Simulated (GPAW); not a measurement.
**Does Co7Pd (fcc Pd2Co14) carry moments in GPAW?**

Wanted: the moments of Co7Pd (fcc Pd2Co14) and the energy gained by spin polarisation.

Program: GPAW 26.7.0. Level of theory: PBE; plane waves with GPAW's PAW setups, scalar-relativistic. Results are calculated unless marked as measured.

### 1. Starting point

It takes space group P4/mmm (No. 123, tetragonal). Conventional cell: a = 5.073 Å, b = 5.073 Å, c = 3.587 Å, α = 90.00°, β = 90.00°, γ = 90.00°. Nearest to Co lie 10 Co at 2.54 Å and 2 Pd at 2.54 Å. Co has 10 Co at 2.54 Å and 2 Pd at 2.54 Å nearest. Nearest to Co lie 12 Co at 2.54 Å. Pd has 12 Co at 2.54 Å nearest. ordered model alloy on an ideal lattice, lattice constant by linear interpolation, atoms not relaxed. Farther neighbours are not listed.

The cell is a made-up one and need not be a known phase.

### 2. Order 1, typed as ferro ++++++++++++++++

The parallel start comes first: it fits the smallest cell, keeps the most symmetry and shows whether parallel moments form.

File order1.py:

```python
import json
import numpy as np
from ase import Atoms
from ase.parallel import paropen, parprint
from gpaw import GPAW

atoms = Atoms(['Co', 'Co', 'Co', 'Co', 'Co', 'Co', 'Co', 'Pd', 'Co', 'Co', 'Co', 'Pd', 'Co', 'Co', 'Co', 'Co'],
    cell=[[7.1745, 0.0, 0.0],
         [0.0, 7.1745, 0.0],
         [0.0, 0.0, 3.58725]],
    scaled_positions=[[0.0, 0.0, 0.0],
         [0.0, 0.25, 0.5],
         [0.25, 0.0, 0.5],
         [0.25, 0.25, 0.0],
         [0.0, 0.5, 0.0],
         [0.0, 0.75, 0.5],
         [0.25, 0.5, 0.5],
         [0.25, 0.75, 0.0],
         [0.5, 0.0, 0.0],
         [0.5, 0.25, 0.5],
         [0.75, 0.0, 0.5],
         [0.75, 0.25, 0.0],
         [0.5, 0.5, 0.0],
         [0.5, 0.75, 0.5],
         [0.75, 0.5, 0.5],
         [0.75, 0.75, 0.0]],
    pbc=True,
    magmoms=[1.8, 1.8, 1.8, 1.8, 1.8, 1.8, 1.8, 0.3, 1.8, 1.8, 1.8, 0.3, 1.8, 1.8, 1.8, 1.8])
atoms.calc = GPAW(mode={'name': 'pw', 'ecut': 450},
    xc='PBE',
    kpts={'size': (5, 5, 10), 'gamma': True},
    occupations={'name': 'fermi-dirac', 'width': 0.05},
    convergence={'density': 1e-05, 'energy': 1e-05},
    maxiter=200,
    mixer={'name': 'pulay', 'beta': 0.04, 'nmaxold': 8, 'weight': 100},
    symmetry={'tolerance': 1e-4},
    txt='order1.txt')
e = atoms.get_potential_energy(force_consistent=True)
res = {'free_energy': e, 'energy_sigma0': atoms.get_potential_energy(), 'fermi_energy': atoms.calc.get_fermi_level()}
res['moments'] = atoms.get_magnetic_moments().tolist()
res['total'] = atoms.get_magnetic_moment()
parprint('site moments (muB):', np.round(res['moments'], 3))
parprint(f"total moment: {res['total']:.3f} muB")
parprint(f'free energy: {e:.6f} eV')
atoms.calc.write('order1.gpw')
with paropen('results.json', 'w') as f:
    json.dump(res, f)
```

Launch:

```console
OMP_NUM_THREADS=1 mpirun -n 4 gpaw python order1.py > order1.log
```

Numbers of over 12 decimals in the logs are rounded to 6 here.

Log:

```text
site moments (muB): [1.775 1.771 1.771 1.747 1.775 1.771 1.771 0.321 1.775 1.771 1.771 0.321
 1.775 1.771 1.771 1.747]
total moment: 24.538 muB
free energy: -120.222887 eV

--- order1.txt ---
Input parameters:
  mode=PW(ecut=450),
  convergence={'density': 1e-05, 'energy': 1e-05},
  kpts=MonkhorstPack(size=(5, 5, 10), gamma=True),
  maxiter=200,
  mixer=Pulay(name='pulay', nmaxold=8, beta=0.04, weight=100, sigma=0.015, g_ss=None),
  occupations=Occupations(name='fermi-dirac', width=0.05),
  symmetry=Symmetry(tolerance=0.0001),
  xc=XC(name='PBE')

Diagonalizing LCAO Hamiltonian
Converting LCAO to pw mode
     .-----------------.
    /|                 |
   / |                 |
  / Co       Co        |
 *   .-Co-------Co-----.
 |Co/   Pd Co    Co   /
 | /oCo     CoCo     /
 |/   Co       Pd   /
 Co-------Co-------*

Atoms  # Å, Bohr magnetons
|    | symbol |        x |        y |        z |    initial magnetic moments |
|----|--------|----------|----------|----------|-----------------------------|
|  0 |     Co | 0.000000 | 0.000000 | 0.000000 | ( 0.0000,  0.0000,  1.8000) |
|  1 |     Co | 0.000000 | 1.793625 | 1.793625 | ( 0.0000,  0.0000,  1.8000) |
|  2 |     Co | 1.793625 | 0.000000 | 1.793625 | ( 0.0000,  0.0000,  1.8000) |
|  3 |     Co | 1.793625 | 1.793625 | 0.000000 | ( 0.0000,  0.0000,  1.8000) |
|  4 |     Co | 0.000000 | 3.587250 | 0.000000 | ( 0.0000,  0.0000,  1.8000) |
|  5 |     Co | 0.000000 | 5.380875 | 1.793625 | ( 0.0000,  0.0000,  1.8000) |
|  6 |     Co | 1.793625 | 3.587250 | 1.793625 | ( 0.0000,  0.0000,  1.8000) |
|  7 |     Pd | 1.793625 | 5.380875 | 0.000000 | ( 0.0000,  0.0000,  0.3000) |
|  8 |     Co | 3.587250 | 0.000000 | 0.000000 | ( 0.0000,  0.0000,  1.8000) |
|  9 |     Co | 3.587250 | 1.793625 | 1.793625 | ( 0.0000,  0.0000,  1.8000) |
| 10 |     Co | 5.380875 | 0.000000 | 1.793625 | ( 0.0000,  0.0000,  1.8000) |
| 11 |     Pd | 5.380875 | 1.793625 | 0.000000 | ( 0.0000,  0.0000,  0.3000) |
| 12 |     Co | 3.587250 | 3.587250 | 0.000000 | ( 0.0000,  0.0000,  1.8000) |
| 13 |     Co | 3.587250 | 5.380875 | 1.793625 | ( 0.0000,  0.0000,  1.8000) |
| 14 |     Co | 5.380875 | 3.587250 | 1.793625 | ( 0.0000,  0.0000,  1.8000) |
| 15 |     Co | 5.380875 | 5.380875 | 0.000000 | ( 0.0000,  0.0000,  1.8000) |

Unit cell  # Å
| periodic |        x |        y |        z |  lengths |    angles |
|----------|----------|----------|----------|----------|-----------|
|      yes | 7.174500 | 0.000000 | 0.000000 | 7.174500 | 90.000000 |
|      yes | 0.000000 | 7.174500 | 0.000000 | 7.174500 | 90.000000 |
|      yes | 0.000000 | 0.000000 | 3.587250 | 3.587250 | 90.000000 |

Number of symmetries: 8

BZ-sampling:
  Number of BZ points: 250
  Number of IBZ points: 54

  Monkhorst-Pack size: [5, 5, 10]
  Monkhorst-Pack shift: [0.0, 0.0, 0.05]

K-points  # in reciprocal-cell coordinates
|     |                                coordinates |     weight |
|-----|--------------------------------------------|------------|
|   0 | (  0.00000000,   0.00000000,   0.00000000) | 0.00400000 |
|   1 | (  0.00000000,   0.00000000,   0.10000000) | 0.00800000 |
|   2 | (  0.00000000,   0.00000000,   0.20000000) | 0.00800000 |
|   3 | (  0.00000000,   0.00000000,   0.30000000) | 0.00800000 |
|   4 | (  0.00000000,   0.00000000,   0.40000000) | 0.00800000 |
|   5 | (  0.00000000,   0.00000000,   0.50000000) | 0.00400000 |
|   6 | (  0.20000000,  -0.20000000,   0.00000000) | 0.00800000 |
|   7 | (  0.20000000,  -0.20000000,   0.10000000) | 0.01600000 |
|   8 | (  0.20000000,  -0.20000000,   0.20000000) | 0.01600000 |
|   9 | (  0.20000000,  -0.20000000,   0.30000000) | 0.01600000 |
| ... |                                            |            |
|  53 | (  0.40000000,   0.40000000,   0.50000000) | 0.00800000 |

Plane wave coefficients: 4053
Cutoff: 450.000000 eV

Spin-components: 2 (collinear spins)
Bands:           115
Projectors:      96
Spin-degeneracy: 1
Datatype:        complex128

Parallelization:
  kpt:    4
  domain: 1
  band:   1

Density:
  Valence electrons: 158.0
  Components: 2
  Grid points: [36 36 18]
  Charge: 0.0  # |e|

Potential:
  Grid points: [36 36 18]

species:
  Co:
    name:    Cobalt
    Z:       27.0
    valence: 9
    core:    18
    charge:  0.0  # [|e|]
    compensation charges:
      type: gauss
      rc: 0.32  # [Å]
      lmax: 2
    cutoffs:
      filter: 1.87  # [Å]
      core: 2.55  # [Å]
    projectors
    | kind |    occ | energy [eV] | rcut [Å] |
    |------|--------|-------------|----------|
    |   4s |  2.000 |      -5.469 |    1.005 |
    |   4p |  0.000 |      -1.277 |    1.058 |
    |   3d |  7.000 |      -8.205 |    1.005 |
    |    s |        |      21.742 |    1.005 |
    |    p |        |      25.934 |    1.058 |
    |    d |        |      19.007 |    1.005 |

    Using partial waves for Co as LCAO basis

  Pd:
    name:    Palladium
    Z:       46.0
    valence: 16
    core:    30
    charge:  0.0  # [|e|]
    compensation charges:
      type: gauss
      rc: 0.38  # [Å]
      lmax: 2
    cutoffs:
      filter: 2.38  # [Å]
      core: 2.28  # [Å]
    projectors
    | kind |    occ | energy [eV] | rcut [Å] |
    |------|--------|-------------|----------|
    |   5s |  0.000 |      -3.315 |    1.228 |
    |   4p |  6.000 |     -51.209 |    1.360 |
    |   5p |  0.000 |      -0.314 |    1.360 |
    |   4d | 10.000 |      -4.047 |    1.228 |
    |    s |        |      23.896 |    1.228 |
    |    d |        |      23.165 |    1.228 |

    Using partial waves for Pd as LCAO basis

Reference energy: -805092.920116  # eV

eigensolver:
  PPCG
  Converge bands: occupied
  niter=2

density mixing:
  Pulay-Mixer
  Linear mixing parameters: 0.04
  Old densities: 8
  Fourier metric: weight=100, sigma=0.015

occupation numbers:
  Fermi-Dirac:
    width: 0.0500  # eV

poisson solver:
  ecut: 3600.000000  # eV

xc functional:
  name: PBE with 2 nearest neighbor stencil

convergence criteria:
- Maximum integral of absolute [dens]ity change: 1e-05 electrons / valence electron
- Maximum [total energy] change in last 3 cyles: 1e-05 eV / valence electron
- Maximum integral of absolute [eigenst]ate change: 4e-08 eV^2 / valence electron
maximum number of iterations: 200

SCF iterations
|iter     |      energy | eigst |  dens |  magmom |
|---------|-------------|-------|-------|---------|
|iter:   1|       0s | -143.014356 | +0.46 |       | +25.8293|
|iter:   2|      28s | -122.055063 | -0.64 | -0.61 | +25.2450|
|iter:   3|      56s | -120.682628 | -1.51 | -1.09 | +25.1506|
|iter:   4|      84s | -120.270382 | -2.24 | -1.18 | +25.0960|
|iter:   5|     111s | -119.893018 | -1.62 | -1.23 | +24.8743|
|iter:   6|     139s | -119.843074 | -2.85 | -1.40 | +24.8299|
|iter:   7|     166s | -119.831249 | -2.52 | -1.45 | +24.7703|
|iter:   8|     194s | -120.144577 | -2.20 | -1.49 | +24.5236|
|iter:   9|     221s | -120.150138 | -1.93 | -1.59 | +24.3625|
|iter:  10|     248s | -120.089540 | -2.69 | -1.72 | +24.3324|
[... 16 iterations left out ...]
|iter:  27|     680s | -120.147288c| -8.05c| -4.31 | +24.5353|
|iter:  28|     692s | -120.147289c| -8.05c| -4.38 | +24.5355|
|iter:  29|     705s | -120.147289c| -8.29c| -4.46 | +24.5359|
|iter:  30|     718s | -120.147290c| -8.29c| -4.52 | +24.5363|
|iter:  31|     731s | -120.147291c| -8.45c| -4.59 | +24.5368|
|iter:  32|     744s | -120.147292c| -8.42c| -4.66 | +24.5371|
|iter:  33|     757s | -120.147292c| -8.66c| -4.76 | +24.5374|
|iter:  34|     770s | -120.147292c| -9.02c| -4.87 | +24.5374|
|iter:  35|     783s | -120.147293c| -8.28c| -4.89 | +24.5379|
|iter:  36|     796s | -120.147294c| -8.73c| -5.24c| +24.5380|

Converged in 36 steps
Energy contributions relative to reference atoms: (reference = -805092.920116)

Energy contributions:
  Kinetic:         111.432983
  Coulomb:        -100.974375
  Zero:              3.309498
  External:          0.000000
  Xc:             -133.839807
  Entropy:          -0.151187
  Spinorbit:         0.000000
  ----------------------------
  Free energy:    -120.222887
  Extrapolated:   -120.147294

dipole moment: (-77.499123, -77.499123, -79.679823)  # |e|*Ang

Total magnetic moment: (0.000000, 0.000000, 24.537994)

Local magnetic moments
|        x |        y |        z |
|----------|----------|----------|
| 0.000000 | 0.000000 | 1.774690 |  # Co   0
| 0.000000 | 0.000000 | 1.770731 |  # Co   1
| 0.000000 | 0.000000 | 1.770731 |  # Co   2
| 0.000000 | 0.000000 | 1.746756 |  # Co   3
| 0.000000 | 0.000000 | 1.774690 |  # Co   4
| 0.000000 | 0.000000 | 1.770731 |  # Co   5
| 0.000000 | 0.000000 | 1.770731 |  # Co   6
| 0.000000 | 0.000000 | 0.320753 |  # Pd   7
| 0.000000 | 0.000000 | 1.774690 |  # Co   8
| 0.000000 | 0.000000 | 1.770731 |  # Co   9
| 0.000000 | 0.000000 | 1.770731 |  # Co  10
| 0.000000 | 0.000000 | 0.320753 |  # Pd  11
| 0.000000 | 0.000000 | 1.774690 |  # Co  12
| 0.000000 | 0.000000 | 1.770731 |  # Co  13
| 0.000000 | 0.000000 | 1.770731 |  # Co  14
| 0.000000 | 0.000000 | 1.746756 |  # Co  15

Fermi level: 10.471
Eigenvalues  # (at kpt = [0.000, 0.000, 0.000])
| band index |      eig [eV] | occ [0-1] |      eig [eV] | occ [0-1] |
|------------|---------------|-----------|---------------|-----------|
|          0 |       -40.542 |     1.000 |       -40.209 |     1.000 |
|        ... |               |           |               |           |
|         72 |         8.836 |     1.000 |        10.640 |     0.032 |
|         73 |         8.843 |     1.000 |        10.698 |     0.011 |
|         74 |         9.052 |     1.000 |        10.948 |     0.000 |
|         75 |         9.052 |     1.000 |        11.118 |     0.000 |
|         76 |         9.188 |     1.000 |        11.151 |     0.000 |
|         77 |         9.191 |     1.000 |        11.151 |     0.000 |
|         78 |         9.488 |     1.000 |        11.514 |     0.000 |
|         79 |         9.546 |     1.000 |        11.522 |     0.000 |
|         80 |         9.555 |     1.000 |        11.531 |     0.000 |
|         81 |         9.799 |     1.000 |        11.648 |     0.000 |
|         82 |         9.799 |     1.000 |        11.666 |     0.000 |
|         83 |         9.799 |     1.000 |        11.673 |     0.000 |
|         84 |         9.801 |     1.000 |        11.673 |     0.000 |
|         85 |         9.802 |     1.000 |        11.673 |     0.000 |
|         86 |         9.913 |     1.000 |        11.698 |     0.000 |
|        ... |               |           |               |           |
|        114 |        21.402 |     0.000 |        21.960 |     0.000 |

No gap
No difference between direct/indirect transitions
```

It took 14 min on 4 MPI ranks of Arm Neoverse V2, shared host; peak memory 1.8 GiB; 56 min of CPU time.

Spin moment in the augmentation sphere by atom:

```csv
atom,spin moment in the augmentation sphere (μB)
Co1,1.77
Co2,1.77
Co3,1.77
Co4,1.75
Co5,1.77
Co6,1.77
Co7,1.77
Pd8,0.32
Co9,1.77
Co10,1.77
Co11,1.77
Pd12,0.32
Co13,1.77
Co14,1.77
Co15,1.77
Co16,1.75
```

This step gave:

| Quantity | Value |
| --- | --- |
| magnetization | 24.54 μB |
| final state | ferromagnetic |

After 36 cycles the largest moment stands at 1.77 μB.

(Continued in part 2 of 2.)

[Logs and program files are shortened in this print: banners, set-up blocks, solver, clock and traceback lines can be left out without a mark of their own.]

[Logs are printed without paths, hosts, clocks, repeated set-up lines and the standing remarks that a program may print on its own settings, such as how far it seeks lower states.]

[Hosts, paths, dates, database ids (printed as entryN), source tags and the programs' standing remarks are cut or masked in the printed files.]

[Where a cell is said to come from a database of computed structures, the database is the Materials Project.]
